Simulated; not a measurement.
# From PBE to G0W0: AlN (honeycomb bilayer)

Wanted: the fundamental gap of AlN (honeycomb bilayer) with a many-body correction, and what it costs.

Calculated with an electronic-structure code; PBE, then G0W0 on it, plane waves, PAW.

## 1. Starting point

The cell holds 4 atoms: 2 Al and 2 N. Cell: a = 3.119 Å, b = 3.119 Å, c = 30.400 Å, α = 90.0°, β = 90.0°, γ = 120.0°. Regions: layer 1 (AlN-hc), 2 atoms (1 Al and 1 N); layer 2 (AlN-hc), 2 atoms (1 Al and 1 N). Vacuum lies along c.

The structure was relaxed with PBE-D3(BJ). The runs that relaxed it are not among those shown. The Coulomb interaction is cut off across the vacuum.

## 2. The PBE band structure

The cheap functional maps the bands first; the places of the edges decide which points the dearer methods must see.

This step: DFT, PBE, plane waves, PAW; PAW set soft_1.

input.yaml reads:

```yaml
crystal:
  lattice:
    - [3.1192292217, 0.0, 0.0]
    - [-1.5596146108, 2.7013317462, 0.0]
    - [0.0, 0.0, 30.4]
  atoms:
    - { symbol: Al, position: [0.3333333333, 0.6666666667, 0.4410943221] }
    - { symbol: "N", position: [0.6666666667, 0.3333333333, 0.4407651206] }
    - { symbol: Al, position: [0.3333333333, 0.6666666667, 0.5589056779] }
    - { symbol: "N", position: [0.0, 0.0, 0.5592348794] }
  periodic: [true, true, false]
kpoints:
  mp_grid: { grid: [9, 9, 1] }
  band_path:
    path:
      - [0, 0, 0]
      - [0.5, 0, 0]
      - [0.3333333333333, 0.3333333333333, 0]
      - [0, 0, 0]
    npoints: 10
hamiltonian:
  xc: pbe
  pseudopotentials: { kind: paw, paw: { folder: soft_1 } }
scf:
  occupations: { method: fermi_dirac, width: 0.02 }
  n_extra_bands: 5
output:
  eigenvalues: true
  write_density: true
  write_potential: true
  elf: true
  volumetric_format: npy
```

The run is started by

```
dft run input.yaml --threads 4 --pin off --max-ram 17510MiB --backend cpu --events-out ev --progress --plain --runs-dir out
```

Numbers of over 12 decimals in the logs are rounded to 6 here.

What it wrote:

```text
scf.n_extra_bands = 5 over 8 filled bands (N_el = 16.0): the run solves 13 bands
Engine: dft, aarch64-unknown-linux-gnu
Pseudopotentials: kind: paw
Pseudopotential: Al, paw, valence charge 3, recommended cutoff 420 eV (normal), soft_1/Al.paw
Pseudopotential: N, paw, valence charge 5, recommended cutoff 420 eV (normal), soft_1/N.paw
Functional definition: PBE
  parameter kappa = 0.804
  parameter beta = 0.066725
  exchange = pbe_x(kappa = kappa, mu = beta*pi^2/3)
  correlation = pbe_c(beta = beta)
Crystal: 4 atoms, lattice volume = 256.153 Å³
Basis set: ecut = 420 eV, 4973 PW (Γ)
Bands: 13, of which v1, the nominal top of the filled ones, is band 8 counted from 1 (7 counted from 0)
Symmetry: 12 space group operations
Space group: P-3m1 (ITA 164), of the structure as read, at distance tolerance 6.4e-5 Å
k-points: 12 of 81
Non-local potential: Al, projectors of the file, l = 0: 2, l = 1: 2, l = 2: 1
Non-local potential: N, projectors of the file, l = 0: 2, l = 1: 2, l = 2: 1
PAW form: soft (Blöchl's): semilocal exchange-correlation on the pseudo side does not see the compensation charge
PAW one-centre angular grid: Al, 110 points (default); XC on 64 Gauss nodes
PAW one-centre angular grid: N, 110 points (default); XC on 64 Gauss nodes
Initial density: superposition of atomic densities (neutral atoms: chi_scale 0, normalization atom)
Initial wavefunctions: pseudopotential atomic-orbital guess
Functional: x = pbe(κ = 0.804, μ = 0.219515), c = pbe(β = 0.066725)
SCF iter   1: F=—  HF=-1853.830141 eV  |F-HF|=—  |Δ(HF+E_count)|=         —  Δρ=8.39e-2  dr2=2.46e1  ethr=3.10e-3  ⟨swp⟩=12.3  Hψ=1698  notcnv=0
preconditioner: auto → none  [insulator: Δε(μ)=5.261 eV  Ē_g=14.077 eV  σ=0.020 eV  W_gap=1.00  n_scr=16 (ndim 8)  ℏωp=9.3 eV  f_vac=0.700  D(μ)=0.00/eV (n_scr^D=0)  ε∞_Penn≈1.4]
SCF iter   2: F=—  HF=-1848.290329 eV  |F-HF|=—  |Δ(HF+E_count)|=    5.54e0  Δρ=5.78e-2  dr2=6.59e0  ethr=3.10e-3  ⟨swp⟩=5.8  Hψ=660  notcnv=0  defer=12
SCF iter   3: F=—  HF=-1846.532470 eV  |F-HF|=—  |Δ(HF+E_count)|=    1.76e0  Δρ=1.29e-2  dr2=2.96e-1  ethr=3.10e-3  ⟨swp⟩=3.6  Hψ=484  notcnv=0  defer=12
SCF iter   4: F=—  HF=-1846.480643 eV  |F-HF|=—  |Δ(HF+E_count)|=   5.18e-2  Δρ=3.26e-3  dr2=6.55e-2  ethr=1.85e-3  ⟨swp⟩=5.0  Hψ=455  notcnv=0  defer=12
SCF iter   5: F=—  HF=-1846.464576 eV  |F-HF|=—  |Δ(HF+E_count)|=   1.61e-2  Δρ=1.56e-3  dr2=9.58e-3  ethr=4.10e-4  ⟨swp⟩=4.5  Hψ=330  notcnv=0  defer=12
SCF iter   6: F=—  HF=-1846.462210 eV  |F-HF|=—  |Δ(HF+E_count)|=   2.37e-3  Δρ=5.61e-4  dr2=1.28e-3  ethr=5.99e-5  ⟨swp⟩=3.4  Hψ=298  notcnv=0  defer=12
SCF iter   7: F=—  HF=-1846.461797 eV  |F-HF|=—  |Δ(HF+E_count)|=   4.13e-4  Δρ=5.00e-5  dr2=2.10e-5  ethr=8.03e-6  ⟨swp⟩=3.7  Hψ=308  notcnv=0  defer=12
SCF iter   8: F=—  HF=-1846.461795 eV  |F-HF|=—  |Δ(HF+E_count)|=   2.69e-6  Δρ=2.03e-5  dr2=2.42e-6  ethr=1.31e-7  ⟨swp⟩=3.2  Hψ=324  notcnv=0  defer=12
SCF iter   9: F=—  HF=-1846.461794 eV  |F-HF|=—  |Δ(HF+E_count)|=   4.88e-7  Δρ=4.74e-6  dr2=1.11e-7  ethr=1.51e-8  ⟨swp⟩=2.8  Hψ=245  notcnv=0  defer=12
SCF iter  10: F=-1846.461794 eV  HF=-1846.461794 eV  |F-HF|=1.19e-9  |Δ(HF+E_count)|=   1.67e-8  Δρ=6.68e-7  dr2=1.51e-9  ethr=6.25e-10  ⟨swp⟩=14.1  Hψ=1103  notcnv=0
SCF 1 converged in 10 iterations: F = -1846.461794 eV  dr2 = 1.51e-9
  greatest PAW one-centre occupation: 0.793 electrons in one spin orbital (limit 2), on the N atom at site 3 (counted from 0), in its partial waves of l = 0
NSCF: frozen V_eff on 31 k-points
WARN: The output density's exchange-correlation potential varies sharply where the density is thin. Do not read a vacuum level from v_tot or v_xc, or from such a field of the output density. On a cell that repeats whose density bears no net charge and no dipole along the vacuum's axis use v_es (v_loc + v_h of the components); under efield.dipole_correction with no amplitude use v_es + v_field, which holds any externa [...]
SCF converged after 10 iterations
Free energy (F): -1846.461794 eV
Harris-Foulkes:  -1846.461794 eV  (|F-HF|=1.19e-9)
Internal energy: -1846.461794 eV  (E = F + TS)
E sigma→0 (E₀):  -1846.461794 eV
Fermi energy:    -4.099367 eV
--- Per-component energies (eV) ---
  E_band       = -161.637677
  E_kinetic    = 306.587948
  E_local      = -15605.909532  (includes V_loc(G=0)·N_el)
  E_nonlocal   = 90.426832
  E_hartree    = 7652.467200
  E_xc         = -194.835245
  E_vxc        = -209.360898  (∫ρ·V_xc dr)
  E_paw        = -1195.872029  (= ΣΔE_a)
  E_vpaw       = -48.315863  (= ΣTr[D̂ρ^β])
  E_aug_tail   = 0.001758  (compensation charges beyond the density's cutoff)
  E_ewald      = 7100.671275
  E_smearing   = -0.000000  (= −TS)
  E_closure    = 0.000000  (closes the sum)
  Σ components = -1846.461794   (vs F -1846.461794, Δ=0.00e0)
--- Band table (eV; the first three rows and the last of 12) ---
  k-point 0: bands = [... 4 lower, -6.0870, -6.0870, -6.0751, -6.0751, -2.8487, -1.3557 (-1.3557°), -0.1850 (-0.2067°), 0.2172, ... 1 higher]
  k-point 1: bands = [... 4 lower, -6.7331, -6.6367, -6.1901, -6.1648, -2.3674, -1.0314 (-1.0316°), 0.0290 (0.0127°), 0.5241, ... 1 higher]
  k-point 2: bands = [... 4 lower, -7.4722, -6.4672, -6.4286, -6.3860, -1.4453, -0.3652 (-0.3652°), 0.4083 (0.4066°), 1.3029, ... 1 higher]
  k-point 11: bands = [... 4 lower, -8.9810, -8.9810, -5.3898, -5.3898, -0.5847, 1.5028, 2.3532, 2.9325, ... 1 higher]
  ° read free of the cell's end (the report's vacuum.weakly_bound_levels)
```

Wall time 2.2 s (4 threads of Arm Neoverse V1, shared host); peak memory 0.48 GiB.

The column dr2 measures how far the density is from self-consistency, as an energy; F and HF (Harris–Foulkes) agree once it is small.

Numbers from this step:

| Item | Value |
| --- | --- |
| filled bands | 8 |
| gap | 2.513 eV |
| valence top at | k = (0.300, 0.300, 0.000) |
| conduction bottom at | Γ |
| least direct gap | 3.226 eV |
| cell height | 30.40 Å |
| thickness between outer atoms | 3.601 Å |
| ionisation potential (top face) | 5.362 eV |
| electron affinity (top face) | 2.849 eV |

The gap is indirect, with the least direct gap 0.71 eV higher.

The electronic bands at the labelled points (eV, zero at the top of the highest nominally filled band; v1 is the highest filled band, c1 the lowest empty one):

```csv
point,v4,v3,v2,v1,c1,c2,c3,c4
Γ,-0.73,-0.73,-0.71,-0.71,2.51,4.01,5.18,5.58
halfway,-1.96,-1.13,-1.09,-0.98,4.16,5.17,5.80,6.91
M,-1.48,-1.42,-0.44,-0.23,4.30,5.59,6.24,6.99
halfway,-2.40,-2.32,-0.29,-0.11,4.57,6.14,7.01,7.86
K,-3.62,-3.62,-0.03,-0.03,4.78,6.86,7.71,8.29
halfway,-1.70,-1.55,-1.52,-0.78,4.60,5.49,5.81,7.35
Γ,-0.73,-0.73,-0.71,-0.71,2.51,4.01,5.18,5.58
```

ELF in the ca plane at fractional y = 0.667, with atoms of Al within 0.2 Å of it. It is the smooth field of the valence electrons, not physical close to the nuclei.

Ten even steps from '0' (0.00) to '9' (0.74), each cell a mean:
```
00000000000000000136899974102689997521000000
00000000000000000236899974102689997521000000
00000000000000000135899873102589997421000000
00000000000000000124543443102444344310000000
00000000000000000012101012101200101210000000
00000000000000000011001012101100101210000000
00000000000000000123422342102343344310000000
00000000000000000135899863102589986421000000
```
Columns run along c (16.0 Å, from fractional 0.18 to 0.70 of the cell), rows up along a (3.1 Å). Atoms in or near the plane, at fractional coordinates: Al at (0.44, 0.33), Al at (0.56, 0.33).

Valence density in the ca plane at fractional y = 0.667, with atoms of Al within 0.2 Å of it. It is the smooth field of the valence electrons, not physical close to the nuclei.

Ten even steps from '0' (0.00 e/Å³) to '9' (0.55 e/Å³), each cell a mean:
```
00000000000000000002489631000258963100000000
00000000000000000002489631000258963100000000
00000000000000000001478531000247752100000000
00000000000000000001334321000133332100000000
00000000000000000001111111000111111000000000
00000000000000000001111111000111111000000000
00000000000000000001233321000123332100000000
00000000000000000001467531000246752100000000
```
Columns run along c (16.0 Å, from fractional 0.18 to 0.70 of the cell), rows up along a (3.1 Å). Atoms in or near the plane, at fractional coordinates: Al at (0.44, 0.33), Al at (0.56, 0.33).

## 3. One-shot GW

Now the one-shot GW correction: screening in the RPA, then the self-energy of the levels asked for. This step takes PAW set soft_1 files.

This step: G0W0 on PBE, plane waves, PAW; PAW set soft_1.

input.yaml, the sections that differ from step 2:

```yaml
kpoints:
  mp_grid: { grid: [6, 6, 1] }
scf:
  occupations: { method: fixed }
  convergence: { dr2_threshold: 1.0e-10 }
gw:
  n_empty_bands: 377
  ecut_chi: 75.0
  qp_bands: [v2, c2]
  qp_kpoints: band_edges
  screening: { model: contour_deformation }
# crystal, hamiltonian: as in step 2
# output: removed
```

What it wrote:

```text
[...]
Crystal: 4 atoms, lattice volume = 256.153 Å³
Basis set: ecut = 420 eV, 4973 PW (Γ)
Bands: 12, of which v1, the nominal top of the filled ones, is band 8 counted from 1 (7 counted from 0)
[... 1 set-up line as in the run before ...]
[...]
k-points: 7 of 36
[...]
SCF iter   1: F=—  HF=-1853.829744 eV  |F-HF|=—  |Δ(HF+E_count)|=         —  Δρ=8.40e-2  dr2=2.47e1  ethr=3.10e-3  ⟨swp⟩=7.0  Hψ=614  notcnv=0  defer=11
[...]
SCF iter  11: F=-1846.460301 eV  HF=-1846.460301 eV  |F-HF|=1.89e-11  |Δ(HF+E_count)|=  8.80e-11  Δρ=4.00e-8  dr2=7.97e-12  ethr=1.00e-12  ⟨swp⟩=11.6  Hψ=659  notcnv=0
SCF 1 converged in 11 iterations: F = -1846.460301 eV  dr2 = 7.97e-12
[...]
NSCF: frozen V_eff on 7 k-points
G₀W₀ screening: q 1/7
[... further progress lines ...]
SCF converged after 11 iterations
Free energy (F): -1846.460301 eV
[...]
Internal energy: -1846.460301 eV  (E = F + TS)
E sigma→0 (E₀):  -1846.460301 eV
Fermi energy:    -5.388209 eV
[...]
--- Band table (eV; the first three rows and the last of 7) ---
  k-point 0: bands = [... 4 lower, -6.0851, -6.0851, -6.0731, -6.0731, -2.8478, -1.3548 (-1.3549°), -0.1846, 0.2175]
  k-point 1: bands = [... 4 lower, -7.3090, -6.6817, -6.2984, -6.2640, -1.9241, -0.7148 (-0.7149°), 0.2427, 0.8679]
  k-point 2: bands = [... 4 lower, -6.7372, -6.6734, -6.6182, -5.9347, -0.6655, 0.1124, 0.4630, 2.2033]
  k-point 6: bands = [... 4 lower, -8.9793, -8.9793, -5.3882, -5.3882, -0.5838, 1.5037, 2.3543, 2.9333]
  ° read free of the cell's end (the report's vacuum.weakly_bound_levels)
--- G₀W₀: contour deformation, 6 samples at zero and on the imaginary axis and 2 off it, 36 q-points, 377 empty bands' worth ---
  eigenvalues of the whole cell's RPA ε∞ on this k-mesh (on a slab, of 1 + 4πα/V) = 1.1681, 1.7353, 1.7353; static W/v taken at q = 0 is 0.697841
  gw.qp_kpoints: band_edges: 6 of 7 stored k-points solved, in 1 pass; an edge of the gap read off the rows below is read off those points alone
    valence top: of the k-points left out ik 4 came nearest to being solved in a further pass, in band 8 (counted from 1, as in the quasiparticle table): it holds the edge there only if its correction is more favourable than any solved in that band by at least 0.693 eV; those differ by 0.147 eV
    conduction bottom: of the k-points left out ik 4 came nearest to being solved in a further pass, in band 9 (counted from 1, as in the quasiparticle table): it holds the edge there only if its correction is more favourable than any solved in that band by at least 2.084 eV; those differ by 0.177 eV
    ik  band        ε_KS         Σx   Σc(E_QP)       V_xc       Z   E_QP_lin       E_QP  E_QP is
     0     7     -6.0731   -22.1681     3.3601   -17.8368  0.7568    -7.0622    -7.0441  root
     0     8     -6.0731   -22.1681     3.3601   -17.8368  0.7568    -7.0622    -7.0441  root
     0     9     -2.8478    -5.6760    -2.6707    -9.1471  0.8253    -2.0393    -2.0474  root
     0    10     -1.3548    -4.7564    -2.3387    -7.9587  0.8360    -0.4799    -0.4912  root
     1     7     -6.2984   -22.0781     3.4124   -17.6498  0.7549    -7.3348    -7.3142  root
     1     8     -6.2640   -22.1238     3.4043   -17.7128  0.7552    -7.2907    -7.2707  root
     1     9     -1.9241    -5.8085    -2.6624    -9.3217  0.8193    -1.0631    -1.0733  root
     1    10     -0.7148    -4.1837    -2.2143    -7.2239  0.8380     0.1223     0.1111  root
     2     7     -6.6182   -22.0592     3.4880   -17.5054  0.7521    -7.7078    -7.6840  root
     2     8     -5.9347   -18.7590     2.8701   -14.7706  0.7501    -7.0814    -7.0530  root
     2     9     -0.6655    -6.1843    -3.2931   -10.4551  0.7966     0.3290     0.3121  root
     2    10      0.1124    -4.2720    -2.8593    -8.0378  0.8189     1.0340     1.0189  root
     3     7     -5.8030   -18.9305     2.9004   -14.9163  0.7495    -6.9451    -6.9168  root
     3     8     -5.5883   -19.1005     2.8212   -15.2123  0.7519    -6.6797    -6.6553  root
     3     9     -1.0611    -4.8208    -3.3183    -8.9776  0.8077    -0.2114    -0.2227  root
     3    10      0.2256    -4.3578    -3.3397    -8.6313  0.8135     1.1743     1.1594  root
     5     7     -5.9488   -18.4734     2.8524   -14.4766  0.7497    -7.1236    -7.0932  root
     5     8     -5.5152   -19.3234     2.8373   -15.4381  0.7519    -6.5863    -6.5632  root
     5     9     -0.6143    -5.3988    -3.3912    -9.6969  0.7977     0.3070     0.2925  root
     5    10      0.7469    -4.2124    -3.2568    -8.4032  0.8069     1.6987     1.6809  root
     6     7     -5.3882   -19.4870     2.8368   -15.6193  0.7521    -6.4410    -6.4190  root
     6     8     -5.3882   -19.4870     2.8368   -15.6193  0.7521    -6.4410    -6.4190  root
     6     9     -0.5838    -4.5005    -3.5501    -8.8843  0.8001     0.2626     0.2498  root
     6    10      1.5037    -4.2831    -3.6593    -8.9230  0.7862     2.5079     2.4842  root
```

Wall time 60 s (4 threads); peak memory 1.8 GiB; 3.9 min of CPU time.

Numbers from this step:

```yaml
bands_summed: 385
plane_waves_in_the_screening_matrix: 367
q_points_in_the_mesh: 36
g0w0_gap_on_the_mesh: 4.372 eV
k_of_the_valence_top: 0.3333, 0.3333, 0
k_of_the_conduction_bottom: 0, 0, 0
starting_gap_on_the_mesh: 2.540 eV
z_at_the_valence_top: 0.7521
z_at_the_conduction_bottom: 0.8253
least_direct_g0w0_gap_on_the_computed_points: 4.997 eV
```

The gap on the mesh goes from 2.54 eV to 4.37 eV, a correction of +1.83 eV. Between the two edge states, bare exchange in place of the xc potential would open the gap by 7.34 eV, and correlation takes back 5.51 eV. The start differs from the 2.51 eV found before because this mesh misses an edge.

Limits: finite bands, cutoff and mesh; coarse mesh for a sheet. v1 is the top filled band, c1 the lowest empty one. The levels before and after the correction (eV, zero at the valence-band top of each column):

|  | conduction bottom | valence top |
| --- | --- | --- |
| Kohn-Sham | 2.54 | 0.00 |
| G0W0 | 4.37 | 0.00 |

```csv
,level,occupation,energy (eV)
Kohn-Sham,Γ v2-v1,2,-0.685
Kohn-Sham,Γ c1,0,2.540
Kohn-Sham,Γ c2,0,4.033
Kohn-Sham,(0.333 0.333 0) v2-v1,2,0.000
Kohn-Sham,(0.333 0.333 0) c1,0,4.804
Kohn-Sham,(0.333 0.333 0) c2,0,6.892
G0W0,Γ v2-v1,2,-0.625
G0W0,Γ c1,0,4.372
G0W0,Γ c2,0,5.928
G0W0,(0.333 0.333 0) v2-v1,2,0.000
G0W0,(0.333 0.333 0) c1,0,6.669
G0W0,(0.333 0.333 0) c2,0,8.903
```

The parts of the quasiparticle energy at the two band edges (eV; QP = start + Σx + Σc − Vxc):

```csv
run,edge,start,Σx,Σc,Vxc,Z,QP
G0W0,valence top,-5.39,-19.49,2.84,-15.62,0.75,-6.42
G0W0,conduction bottom,-2.85,-5.68,-2.67,-9.15,0.83,-2.05
```

The mesh misses an edge: the PBE gap is 2.54 eV on it and 2.51 eV over path and its own mesh together. Taking the shift of +1.83 eV as rigid gives 4.34 eV for the zone.

## 4. Outcome

- PBE gap: 2.51 eV, indirect
- G0W0 gap on the mesh: 4.37 eV, from k = (0.333, 0.333, 0.000) to k = Γ
- G0W0 gap over the zone (rigid shift): 4.34 eV
- GW settings: 6×6×1 mesh, 377 empty bands, screening to 75 eV, PAW set soft_1 files
- known limits: not at the basis limit; coarse mesh for a sheet

**Reading.** The correction moves the gap on the mesh from 2.54 eV to 4.37 eV (+1.83 eV): the valence edge shifts by −1.03 eV and the conduction edge by +0.80 eV on the run's own scale; in a sheet such absolute shifts are far from their band limit. Z is 0.75 and 0.83 at the edges, as usual for well-defined quasiparticles. The GW step took 60 s, about 27 times the 2.2 s of the PBE step. The run is at finite bands, cutoff and mesh; with a second rung (160 bands and 41 eV gave 4.15 eV, 385 bands and 75 eV 4.37 eV), a line in one over the bands estimates the limit at 4.53 eV on this mesh. The mesh in the plane is coarse for a sheet; gap and any exciton binding can still move on denser ones.

[Paths, hosts, dates, memory and timing lines, banners, echoed tables and standing remarks are left out of the program output.]

[Logs are printed without paths, hosts, clocks, repeated set-up lines and the standing remarks that a program may print on its own settings, such as how far it seeks lower states.]

[Runs of the session that timed out or met a known fault of the program may be left out.]

[Cells called generated may have been cut or substituted from an entry of the Crystallography Open Database or the Materials Project.]

[Hosts, paths, dates, database ids (printed as entryN), source tags and the programs' standing remarks are cut or masked in the printed files.]
